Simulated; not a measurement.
## LaIrS3 (built on the sites of a database entry of LaCoO3), mode at Γ of 194.6i cm⁻¹, pattern of space group no. 155: energy from the parent against largest atomic shift, fitted and tested on a withheld row

System: LaIrS3 (built on the sites of a database entry of LaCoO3), mode at Γ of 194.6i cm⁻¹, pattern of space group no. 155, 1 La, 1 Ir and 3 S in the cell. Cell as run: a = 4.634, b = 4.634, c = 4.634 Å, angles 90.0, 90.0, 90.0°, 5 atoms. From the study “LaIrS3 (built on the sites of a database entry of LaCoO3): following an unstable mode”.

Method: DFT PBEsol, scalar-relativistic, plane waves, PseudoDojo norm-conserving pseudopotentials. Settings shared by all rows: cutoff 1496.63 eV, Methfessel-Paxton occupations, smearing width 0.2 eV. Each path keeps the symmetry of its pattern, so a lower phase may lie along a pattern not tried. Spin-orbit coupling is left out, which can matter for the heavy elements here. The starting cell was built on a prototype and not taken from a measurement, so the phase need not exist.

Computed values, one withheld:

```tsv
largest atomic shift (Å)	energy from the parent (meV/atom)
0	0.0
0.04	-2.1
0.08	-8.3
0.14	?
0.22	-57.2
0.32	-104.9
0.45	-130.0
0.6	-43.1
```

Q: What energy from the parent should the row at largest atomic shift = 0.14 Å hold? Fit a suitable law to the other rows.

**Law.** Measured from the parent, where it is zero, the energy is expanded in even powers of the amplitude, as for a mode whose two signs are alike. In symbols, E = c2 u² + c4 u⁴ + c6 u⁶, with energy from the parent in meV/atom.

**Fit.** Least squares on 6 rows gives c2 = -1407.74, c4 = 4017.13 and c6 = -1219.2.

```tsv
largest atomic shift (Å)	computed	fit	computed − fit
0.04	-2.1	-2.24	0.14
0.08	-8.3	-8.85	0.55
0.22	-57.2	-58.86	1.66
0.32	-104.9	-103.34	-1.56
0.45	-130.0	-130.46	0.46
0.6	-43.1	-43.05	-0.05
```

The quadratic term is negative, so the parent is unstable along this mode; the fit's minimum lies at u = 0.438 Å, 131 meV/atom down.

**Prediction.** At largest atomic shift = 0.14 Å the law predicts -26.06 meV/atom. The computed value is -24.5 meV/atom, 1.56 above the prediction. The row lies between fitted rows, so this is an interpolation. The miss is 1.6 times the rms residual of the fit, 0.98.

Wall times in the study that this comes from, which may hold more runs than are used here (PBEsol, LaIrS3, 5 atoms, cutoff 1496.6 eV), all on 8 threads of Arm Neoverse N1, shared host:

| run | k-mesh | runs | wall time |
| --- | --- | --- | --- |
| SCF | 4×4×4 | 1 | 3.3 s |
| cell relaxation | 6×6×6 | 1 | 37 s |
| cell relaxation | 8×8×8 | 4 | 47 s to 5 min each |
| DFPT phonons | 8×8×8 | 2 | 5 to 10 min each |
| SCF | 8×8×8 | 17 | 24 to 85 s each |

[Logs are printed without paths, hosts, clocks, repeated set-up lines and the standing remarks that a program may print on its own settings, such as how far it seeks lower states.]

[Hosts, paths, dates, database ids (printed as entryN), source tags and the programs' standing remarks are cut or masked in the printed files.]
